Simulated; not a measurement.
# NaGeCl3 (model cell, started as cubic perovskite with Ge in the octahedra): a soft mode frozen in

Aim: this structure of NaGeCl3 (model cell, started as cubic perovskite with Ge in the octahedra) is to be tested for unstable modes, and one is followed downhill.

Method: DFT PBEsol, scalar-relativistic, plane waves, PAW; PAW set soft_1.

The structure was built from a prototype and need not be the compound's stable phase.

**1. The structure**

It takes space group Pm-3m (No. 221, cubic). Conventional cell: a = 5.127 Å, b = 5.127 Å, c = 5.127 Å, α = 90.00°, β = 90.00°, γ = 90.00°. Na has 12 Cl at 3.63 Å nearest. Nearest to Ge lie 6 Cl at 2.56 Å. Nearest to Cl lie 2 Ge at 2.56 Å. Farther neighbours and most contacts between anions are not listed.

**2. Phonons on a q mesh**

The cell comes from relaxations at this level that are not shown. Stability and thermal properties need the whole zone. Linear response on a 2×2×2 q mesh gives force constants as far as a supercell of that size would, and the tensors from the zone-centre run are typed in so that the long-range dipole term is interpolated apart.

input.yaml reads:

```yaml
crystal:
  lattice:
    - [5.1274103071, 0.0, 0.0]
    - [0.0, 5.1274103071, 0.0]
    - [0.0, 0.0, 5.1274103071]
  atoms:
    - { symbol: Na, position: [0.0, 0.0, 0.0] }
    - { symbol: Ge, position: [0.5, 0.5, 0.5] }
    - { symbol: Cl, position: [0.5, 0.5, 0.0] }
    - { symbol: Cl, position: [0.5, 0.0, 0.5] }
    - { symbol: Cl, position: [0.0, 0.5, 0.5] }
kpoints:
  mp_grid: { grid: [12, 12, 12] }
hamiltonian:
  xc: pbesol
  pseudopotentials: { kind: paw, paw: { folder: soft_1 }, xc_functional: pbe }
scf:
  occupations: { method: fixed }
output:
  eigenvalues: true
phonons:
  method: dfpt
  qmesh: [2, 2, 2]
  temperatures: { t_max: 1000, t_step: 50 }
  qpath:
    path:
      - [[0.0, 0.0, 0.0], [0.0, 0.5, 0.0], [0.5, 0.5, 0.0], [0.0, 0.0, 0.0], [0.5, 0.5, 0.5], [0.0, 0.5, 0.0]]
      - [[0.5, 0.5, 0.5], [0.5, 0.5, 0.0]]
    npoints: 10
  non_analytic_term:
    high_frequency_dielectric_tensor: [[7.5307, 0.0, 0.0], [0.0, 7.5307, 0.0], [0.0, 0.0, 7.5307]]
    born_effective_charges:
      - { species: Na, tensor: [[1.3094, 0.0, 0.0], [0.0, 1.3094, 0.0], [0.0, 0.0, 1.3094]] }
      - { species: Ge, tensor: [[5.0496, 0.0, 0.0], [0.0, 5.0496, 0.0], [0.0, 0.0, 5.0496]] }
      - { species: Cl, tensor: [[-0.545, 0.0, 0.0], [0.0, -0.545, 0.0], [0.0, 0.0, -5.269]] }
      - { species: Cl, tensor: [[-0.545, 0.0, 0.0], [0.0, -5.269, 0.0], [0.0, 0.0, -0.545]] }
      - { species: Cl, tensor: [[-5.269, 0.0, 0.0], [0.0, -0.545, 0.0], [0.0, 0.0, -0.545]] }
    source: "zone-centre run at this cell"
```

Started as:

```bash
> dft run input.yaml --threads 8 --pin off --max-ram 16384MiB --backend cpu --events-out ev --progress --plain --runs-dir out
```

Numbers of over 12 decimals in the logs are rounded to 6 here.

What it wrote:

```text
Engine: dft, aarch64-unknown-linux-gnu
Pseudopotentials: kind: paw
Pseudopotential: Na, paw, valence charge 9, recommended cutoff 420 eV (normal), soft_1/Na.paw
Pseudopotential: Ge, paw, valence charge 14, recommended cutoff 420 eV (normal), soft_1/Ge.paw
Pseudopotential: Cl, paw, valence charge 7, recommended cutoff 420 eV (normal), soft_1/Cl.paw
Functional definition: PBEsol
  exchange = pbesol_x
  correlation = pbesol_c
Crystal: 5 atoms, lattice volume = 134.801 Å³
Basis set: ecut = 420 eV, 2601 PW (Γ), exchange–correlation on 72×72×72 points (8 copies of the dense FFT grid, shifted against one another)
Bands: 27, of which v1, the nominal top of the filled ones, is band 22 counted from 1 (21 counted from 0)
Symmetry: 48 space group operations
k-points: 84 of 1728
Non-local potential: Na, projectors of the file, l = 0: 3, l = 1: 2, l = 2: 1
Non-local potential: Ge, projectors of the file, l = 0: 2, l = 1: 2, l = 2: 3, l = 3: 1
Non-local potential: Cl, projectors of the file, l = 0: 2, l = 1: 2, l = 2: 1
PAW form: soft (Blöchl's): semilocal exchange-correlation on the pseudo side does not see the compensation charge
PAW frozen core: Na, regenerated for the run's functional, and the local potential with it (the file was generated under x = pbe(κ = 0.804, μ = 0.219515), c = pbe(β = 0.066725))
PAW frozen core: Ge, regenerated for the run's functional, and the local potential with it (the file was generated under x = pbe(κ = 0.804, μ = 0.219515), c = pbe(β = 0.066725))
PAW frozen core: Cl, regenerated for the run's functional, and the local potential with it (the file was generated under x = pbe(κ = 0.804, μ = 0.219515), c = pbe(β = 0.066725))
PAW one-centre angular grid: Na, 110 points (default); XC on 64 Gauss nodes
PAW one-centre angular grid: Ge, 590 points (default); XC on 64 Gauss nodes
PAW one-centre angular grid: Cl, 110 points (default); XC on 64 Gauss nodes
Initial density: superposition of atomic densities (chi_scale 0.1, normalization cell, long waves kept (reshape's long-wave potential 0.02 eV rms))
Initial wavefunctions: pseudopotential atomic-orbital guess
Functional: x = pbesol(κ = 0.804, μ = 0.123457), c = pbesol(β = 0.046)
SCF iter   1: F=—  HF=-8918.521809 eV  |F-HF|=—  |Δ(HF+E_count)|=         —  Δρ=5.03e-2  dr2=2.94e0  ethr=3.10e-3  ⟨swp⟩=5.1  Hψ=9374  notcnv=0  defer=214
preconditioner: auto → Resta (q_TF=auto, 2.264 Å⁻¹)  ε∞=3.7  [insulator: Δε(μ)=0.000 eV  Ē_g=9.900 eV  n_scr=26 (ndim 8)  ℏωp=16.3 eV  f_vac=0.027  ε∞_Penn≈3.7]
SCF iter   2: F=—  HF=-8917.357568 eV  |F-HF|=—  |Δ(HF+E_count)|=    1.16e0  Δρ=1.79e-2  dr2=4.79e-1  ethr=3.10e-3  ⟨swp⟩=3.0  Hψ=5292  notcnv=0  defer=217
SCF iter   3: F=—  HF=-8917.171670 eV  |F-HF|=—  |Δ(HF+E_count)|=   1.86e-1  Δρ=6.01e-3  dr2=6.67e-2  ethr=1.09e-3  ⟨swp⟩=2.6  Hψ=4255  notcnv=0  defer=240
SCF iter   4: F=—  HF=-8917.159066 eV  |F-HF|=—  |Δ(HF+E_count)|=   1.26e-2  Δρ=2.19e-3  dr2=8.14e-3  ethr=1.51e-4  ⟨swp⟩=3.0  Hψ=4055  notcnv=0  defer=246
SCF iter   5: F=—  HF=-8917.158062 eV  |F-HF|=—  |Δ(HF+E_count)|=   1.00e-3  Δρ=7.78e-4  dr2=8.99e-4  ethr=1.85e-5  ⟨swp⟩=2.6  Hψ=4198  notcnv=0  defer=248
SCF iter   6: F=—  HF=-8917.158500 eV  |F-HF|=—  |Δ(HF+E_count)|=   4.38e-4  Δρ=1.29e-4  dr2=2.54e-5  ethr=2.04e-6  ⟨swp⟩=2.0  Hψ=3924  notcnv=0  defer=248
SCF iter   7: F=—  HF=-8917.158548 eV  |F-HF|=—  |Δ(HF+E_count)|=   4.79e-5  Δρ=5.59e-5  dr2=4.47e-6  ethr=5.77e-8  ⟨swp⟩=2.0  Hψ=3933  notcnv=0  defer=248
SCF iter   8: F=—  HF=-8917.158546 eV  |F-HF|=—  |Δ(HF+E_count)|=   2.35e-6  Δρ=1.19e-5  dr2=3.26e-7  ethr=1.01e-8  ⟨swp⟩=2.0  Hψ=4045  notcnv=0  defer=205
SCF iter   9: F=—  HF=-8917.158549 eV  |F-HF|=—  |Δ(HF+E_count)|=   3.06e-6  Δρ=3.44e-6  dr2=2.22e-8  ethr=7.41e-10  ⟨swp⟩=2.0  Hψ=4040  notcnv=0  defer=147
SCF iter  10: F=—  HF=-8917.158549 eV  |F-HF|=—  |Δ(HF+E_count)|=   4.12e-8  Δρ=5.99e-7  dr2=6.40e-10  ethr=5.05e-11  ⟨swp⟩=2.0  Hψ=3944  notcnv=0  defer=148
SCF iter  11: F=—  HF=-8917.158549 eV  |F-HF|=—  |Δ(HF+E_count)|=   2.37e-9  Δρ=2.15e-7  dr2=7.36e-11  ethr=1.46e-12  ⟨swp⟩=2.0  Hψ=3920  notcnv=0  defer=148
SCF iter  12: F=-8917.158549 eV  HF=-8917.158549 eV  |F-HF|=3.64e-12  |Δ(HF+E_count)|=  2.76e-10  Δρ=4.74e-8  dr2=5.21e-12  ethr=1.00e-12  ⟨swp⟩=15.4  Hψ=14758  notcnv=0
SCF 1 converged in 12 iterations: F = -8917.158549 eV  dr2 = 5.21e-12
  greatest PAW one-centre occupation: 0.999 electrons in one spin orbital (limit 2), on the Na atom at site 0 (counted from 0), in its partial waves of l = 0
NSCF: frozen V_eff on 84 k-points
NSCF: frozen V_eff on 343 k-points
DFPT response loops at q = (0, 0, 0) (fractional): preconditioner auto → none (the input reference at scf.mixing.eps_inf says where Resta's filter doesn't serve); β = 0.50; Broyden in place of MSR1
NSCF: frozen V_eff on 686 k-points
DFPT response loops at q = (0, 0, -0.5) (fractional): mixed as the last ones told, above
NSCF: frozen V_eff on 686 k-points
DFPT response loops at q = (0, -0.5, -0.5) (fractional): mixed as the last ones told, above
NSCF: frozen V_eff on 686 k-points
DFPT response loops at q = (-0.5, -0.5, -0.5) (fractional): mixed as the last ones told, above
SCF converged after 12 iterations
Free energy (F): -8917.158549 eV
Harris-Foulkes:  -8917.158549 eV  (|F-HF|=3.64e-12)
Internal energy: -8917.158549 eV  (E = F + TS)
E sigma→0 (E₀):  -8917.158549 eV
Fermi energy:    4.571986 eV
--- Per-component energies (eV) ---
  E_band       = -514.014513
  E_kinetic    = 660.773543
  E_local      = -5011.220536  (includes V_loc(G=0)·N_el)
  E_nonlocal   = 585.948506
  E_hartree    = 2046.687214
  E_xc         = -427.101896
  E_vxc        = -460.395837  (∫ρ·V_xc dr)
  E_paw        = -4171.552038  (= ΣΔE_a)
  E_vpaw       = -382.494929  (= ΣTr[D̂ρ^β])
  E_aug_tail   = 0.000331  (compensation charges beyond the density's cutoff)
  E_ewald      = -2601.901603
  E_core_change = 1.207928  (= ΣΔE_core)
  E_smearing   = -0.000000  (= −TS)
  E_closure    = -0.000000  (closes the sum)
  Σ components = -8917.158549   (vs F -8917.158549, Δ=0.00e0)
--- Band table (eV; the first three rows and the last of 84) ---
  k-point 0: bands = [... 18 lower, 0.6925, 0.7739, 0.7739, 0.7739, 5.4119, 9.4622, 9.4622, 9.4705, ... 1 higher]
  k-point 1: bands = [... 18 lower, 0.6807, 0.7632, 0.7632, 0.7768, 5.4892, 9.4169, 9.4478, 9.4478, ... 1 higher]
  k-point 2: bands = [... 18 lower, 0.6490, 0.7508, 0.7508, 0.8157, 5.7097, 9.0408, 9.2681, 9.4112, ... 1 higher]
  k-point 83: bands = [... 18 lower, 1.3479, 1.3479, 1.3479, 4.5720, 4.9197, 4.9197, 4.9197, 6.3794, ... 1 higher]
--- Phonons (Γ-DFPT): 4 representative perturbations + reference (Σ response iterations 12) ---
  ASR residual: 5.850e-5 → 0.000e0 eV/Å²; symmetrization residual: 5.549e-6 eV/Å²
  ASR residual per site (eV/Å²): 5.85e-5 1.68e-5 3.51e-5 3.51e-5 3.51e-5
  Γ frequencies (cm⁻¹): -89.48 -89.48 -89.48 0.00 0.00 0.00 15.84 15.84 15.84 34.58 34.58 34.58 103.34 103.34 103.34
--- Phonons (arbitrary-q DFPT): 4 irreducible q on the 2×2×2 mesh ---
  q = [0.0000, 0.0000, 0.0000] (star 1, of the zone-centre solve; hermiticity 1.78e-5, symmetrization 9.42e-12): -89.48 -89.48 -89.48 -0.00 -0.00 -0.00 15.84 15.84 15.84 34.58 34.58 34.58 103.34 103.34 103.34
  q = [0.0000, 0.0000, -0.5000] (star 3, 9 solved perturbations in 2646 linear systems a pass and spin channel, the states on 343 of 1728 k-point pairs; hermiticity 1.54e-6, symmetrization 2.08e-9): -82.21 -82.21 -20.44 -20.44 42.48 42.48 55.71 64.58 68.07 69.74 69.74 88.06 88.06 185.18 256.58
  q = [0.0000, -0.5000, -0.5000] (star 3, 9 solved perturbations in 2646 linear systems a pass and spin channel, the states on 343 of 1728 k-point pairs; hermiticity 1.73e-6, symmetrization 2.01e-8): -79.42 -79.42 -74.17 -71.02 51.64 57.92 57.92 72.31 73.83 73.83 118.62 186.09 186.09 231.52 262.15
  q = [-0.5000, -0.5000, -0.5000] (star 1, 4 solved perturbations in 931 linear systems a pass and spin channel, the states on 343 of 1728 k-point pairs; hermiticity 7.21e-7, symmetrization 4.06e-10): -83.49 -83.49 -83.49 -74.19 -74.19 -74.19 124.07 124.07 124.07 177.21 177.21 177.21 231.12 231.12 268.96
  sum rule: each row above includes the acoustic sum rule's correction from the zone centre's row sums; it moved no ω² by more than (0.83 cm⁻¹)²
  mesh force constants: q→R imaginary residual 8.03e-18; ASR residual 5.850e-5 → 0.000e0 eV/Å²; symmetrization residual 5.329e-15 eV/Å²
  interpolated dispersion: 63 rows × 15 modes
  density of states and harmonic sums: on the 12×12×12 q-mesh, interpolated from the force constants of a 2×2×2 supercell (with the dipole–dipole term of supplied tensors)
  largest difference from the sums on the solved wave vectors: F 1.01e-1 eV, S 1.12e-4 and C_V 5.68e-5 eV/K
  zero-point energy: 0.075838 eV/cell   skipped modes (ω ≤ 0): 386, of them read as no rigid motion or as one in doubt: 383 (4.624e0 modes/cell left out, lowest -89.48 cm⁻¹)   left out of the sums: 3.08e-1 of the cell's modes: C_V's classical limit lies that fraction below 3 k_B per atom; for a crystal, a wire or a layer, F and S can be off by more, and a phonons.interpolated_qmesh denser along its periods is the remedy for the sampling
```

It took 5 min on 8 threads of Arm Neoverse V1, shared host; peak memory 3 GiB.

In the SCF lines HF is the Harris–Foulkes energy and dr2 the Hartree energy of the density residual, in eV; the loop may stop once dr2 is under the threshold and the program's other checks hold. Hψ counts applications of the Hamiltonian.

Numbers from this step:

* gap on the k-mesh: 0.3477 eV
* volume per atom: 26.96 Å³
* sum-rule residual before enforcement: 5.85e-5 eV/Å²
* lowest frequency on the path: -89.48 cm⁻¹
* point group: m-3m
* highest frequency on the path or at a solved wavevector: 269 cm⁻¹
* highest optical mode at the zone centre (no LO-TO term): 103.3 cm⁻¹
* lowest optical zone-centre mode: -89.48 cm⁻¹
* lowest mode on the q mesh (acoustic modes at Γ apart): -89.48 cm⁻¹

Frequencies (cm⁻¹) solved at each irreducible wavevector; negative means imaginary. Frequencies by wavevector, by row:

| q in reciprocal lattice units | star | mode 1 | mode 2 | mode 3 | mode 4 | mode 13 | mode 14 | mode 15 |
| --- | --- | --- | --- | --- | --- | --- | --- | --- |
| 0 0 0 | 1 | -89.5 | -89.5 | -89.5 | 0 | 103.3 | 103.3 | 103.3 |
| 0 0 -0.5 | 3 | -82.2 | -82.2 | -20.4 | -20.4 | 88.1 | 185.2 | 256.6 |
| 0 -0.5 -0.5 | 3 | -79.4 | -79.4 | -74.2 | -71 | 186.1 | 231.5 | 262.1 |
| -0.5 -0.5 -0.5 | 1 | -83.5 | -83.5 | -83.5 | -74.2 | 231.1 | 231.1 | 269 |

Interpolated from a 2×2×2 q mesh, with the LO-TO term (at Γ the limit along the path; where Γ stands inside the path, tables give the limit on arrival). Phonon branches along the path, in cm⁻¹:

| point | branch 1 | branch 2 | branch 3 | branch 4 | branch 12 | branch 13 | branch 14 | branch 15 |
| --- | --- | --- | --- | --- | --- | --- | --- | --- |
| Γ | -90 | -90 | -84 | 0 | 102 | 103 | 103 | 243 |
| halfway | -86 | -86 | -47 | 2 | 98 | 98 | 145 | 250 |
| X | -82 | -82 | -20 | -20 | 88 | 88 | 185 | 257 |
| halfway | -82 | -77 | -54 | -50 | 142 | 176 | 185 | 257 |
| M | -79 | -79 | -74 | -71 | 186 | 186 | 232 | 262 |
| halfway | -82 | -78 | -61 | -34 | 126 | 144 | 166 | 242 |
| Γ | -90 | -90 | -84 | 0 | 102 | 103 | 103 | 243 |
| halfway | -79 | -79 | -66 | -43 | 145 | 167 | 167 | 237 |
| R | -84 | -84 | -84 | -74 | 177 | 231 | 231 | 269 |
| halfway | -80 | -79 | -68 | -56 | 168 | 183 | 184 | 257 |
| X | -82 | -82 | -20 | -20 | 88 | 88 | 185 | 257 |
| jump to R | -84 | -84 | -84 | -74 | 177 | 231 | 231 | 269 |
| halfway | -81 | -81 | -78 | -74 | 182 | 182 | 231 | 263 |
| M | -79 | -79 | -74 | -71 | 186 | 186 | 232 | 262 |

Symmetry leaves 4 wavevectors to solve. The lowest mode among them, the acoustic zeros apart, lies at Γ and is imaginary, 89.5i cm⁻¹, so the energy falls along it.

**3. The mode frozen in, largest atomic shift 0 Å**

The mode followed lies at Γ with frequency 89.5i cm⁻¹ and is 3-fold degenerate, the softest among the wavevectors solved. At small amplitude the distorted cell has space group no. 160 by a symmetry search on the positions. The undistorted cell that holds it gives the zero of energy on the same k mesh.

input.yaml, the sections that differ from step 2:

```yaml
scf:
  occupations: { method: gaussian, width: 0.02 }
output:
  forces: true
  stress: true
  eigenvalues: true
# crystal, kpoints, hamiltonian: as in step 2
# phonons: removed
```

What it wrote:

```text
[...]
Crystal: 5 atoms, lattice volume = 134.801 Å³
Basis set: ecut = 420 eV, 2601 PW (Γ), exchange–correlation on 72×72×72 points (8 copies of the dense FFT grid, shifted against one another)
Bands: 27, of which v1, the nominal top of the filled ones, is band 22 counted from 1 (21 counted from 0)
Symmetry: 48 space group operations
[...]
k-points: 84 of 1728
[...]
k-point 0: bands = [... 18 lower, 0.6924, 0.7739, 0.7739, 0.7739, 5.4118, 9.4619, 9.4619, 9.4705, ... 1 higher]
  k-point 1: bands = [... 18 lower, 0.6807, 0.7632, 0.7632, 0.7768, 5.4891, 9.4166, 9.4477, 9.4477, ... 1 higher]
  k-point 2: bands = [... 18 lower, 0.6490, 0.7507, 0.7507, 0.8157, 5.7096, 9.0407, 9.2679, 9.4112, ... 1 higher]
  k-point 83: bands = [... 18 lower, 1.3478, 1.3478, 1.3478, 4.5719, 4.9196, 4.9196, 4.9196, 6.3794, ... 1 higher]
[key lines of the parts left out:]
SCF converged after 9 iterations
Free energy (F): -8917.158549 eV
Fermi energy:    4.745117 eV
P = ⅓ Tr σ = -0.0000 GPa (-0.000 kbar)
```

It took 3 s on 8 threads; peak memory 0.67 GiB.

Numbers from this step:

| Item | Value |
| --- | --- |
| pressure | -2.60e-5 GPa |
| energy from the undistorted cell | 0 meV/atom |

At this level the gap is 0.35 eV on the k-mesh of the self-consistent run, which can miss the band edges.

**4. The mode frozen in, largest atomic shift 0.6 Å**

The atoms are moved along the unstable eigenvector, the largest shift by 0.6 Å, with the cell fixed.

input.yaml, the sections that differ from step 3:

```yaml
crystal:
  lattice:
    - [5.1274103071, 0.0, 0.0]
    - [0.0, 5.1274103071, 0.0]
    - [0.0, 0.0, 5.1274103071]
  atoms:
    - { symbol: Na, position: [0.0675604527, -0.0675604527, -0.0675604527] }
    - { symbol: Ge, position: [0.4992384951, 0.5007615049, 0.5007615049] }
    - { symbol: Cl, position: [0.4820931386, 0.5179068614, 0.0064399055] }
    - { symbol: Cl, position: [0.4820931386, 0.0064399055, 0.5179068614] }
    - { symbol: Cl, position: [-0.0064399055, 0.5179068614, 0.5179068614] }
# kpoints, hamiltonian, scf, output: as in step 3
```

What it wrote:

```text
[...]
Crystal: 5 atoms, lattice volume = 134.801 Å³
Basis set: ecut = 420 eV, 2601 PW (Γ), exchange–correlation on 72×72×72 points (8 copies of the dense FFT grid, shifted against one another)
Bands: 27, of which v1, the nominal top of the filled ones, is band 22 counted from 1 (21 counted from 0)
Symmetry: 6 space group operations
[...]
k-point 0: bands = [... 18 lower, 0.6435, 0.6620, 0.7109, 0.7109, 5.6197, 8.9356, 9.3038, 9.3038, ... 1 higher]
  k-point 1: bands = [... 18 lower, 0.6293, 0.6505, 0.6978, 0.7241, 5.6945, 8.9041, 9.2968, 9.2986, ... 1 higher]
  k-point 2: bands = [... 18 lower, 0.5813, 0.6458, 0.6781, 0.7707, 5.9088, 8.6776, 9.1551, 9.2840, ... 1 higher]
  k-point 188: bands = [... 18 lower, 1.2242, 1.2242, 1.2969, 4.2600, 4.8830, 4.8830, 5.0045, 6.6281, ... 1 higher]
[key lines of the parts left out:]
SCF converged after 10 iterations
Free energy (F): -8917.276076 eV
Fermi energy:    4.567321 eV
P = ⅓ Tr σ = 0.3920 GPa (3.920 kbar)
```

Run time: 12 s. Hardware: 8 threads; peak memory 0.87 GiB; 91 s of CPU time.

This step gave:

```yaml
pressure: 0.3920 GPa
gap_on_the_k_mesh: 0.6159 eV
energy_from_the_undistorted_cell: -23.50 meV/atom
```

The energy, extrapolated to zero smearing, is -23.50 meV/atom against the undistorted cell.

The run ends at a pressure of 0.39 GPa, with forces up to 0.23 eV/Å.

**5. Energy along the mode, all amplitudes (two of the runs are shown above)**

An imaginary frequency means negative curvature, so the energy should fall and then rise again as anharmonic terms take over.

This step gave:

```
depth at the lowest point sampled  : 23.50 meV/atom
largest atomic shift at that point : 0.6 Å
```

The energy from the parent by largest atomic shift:

| largest atomic shift (Å) | energy from the parent (meV/atom) |
| --- | --- |
| 0.000 | 0 |
| 0.040 | -0.133 |
| 0.080 | -0.531 |
| 0.140 | -1.62 |
| 0.220 | -3.92 |
| 0.320 | -8.04 |
| 0.450 | -14.9 |
| 0.600 | -23.5 |

Displacement at unit largest shift by atom:

| atom | x (Å) | y (Å) | z (Å) | size |
| --- | --- | --- | --- | --- |
| Na1 | 0.577 | -0.577 | -0.577 | 0.999 |
| Ge2 | -0.007 | 0.007 | 0.007 | 0.012 |
| Cl3 | -0.153 | 0.153 | 0.055 | 0.223 |
| Cl4 | -0.153 | 0.055 | 0.153 | 0.223 |
| Cl5 | -0.055 | 0.153 | 0.153 | 0.223 |

The lowest of the steps tried is the last one, at 0.6 Å, 23.5 meV/atom below the parent; the bottom of the well need not coincide with a step.

(Part 1 of 3 ends here.)

[Logs are printed without paths, hosts, clocks, repeated set-up lines and the standing remarks that a program may print on its own settings, such as how far it seeks lower states.]

[Hosts, paths, dates, database ids (printed as entryN), source tags and the programs' standing remarks are cut or masked in the printed files.]
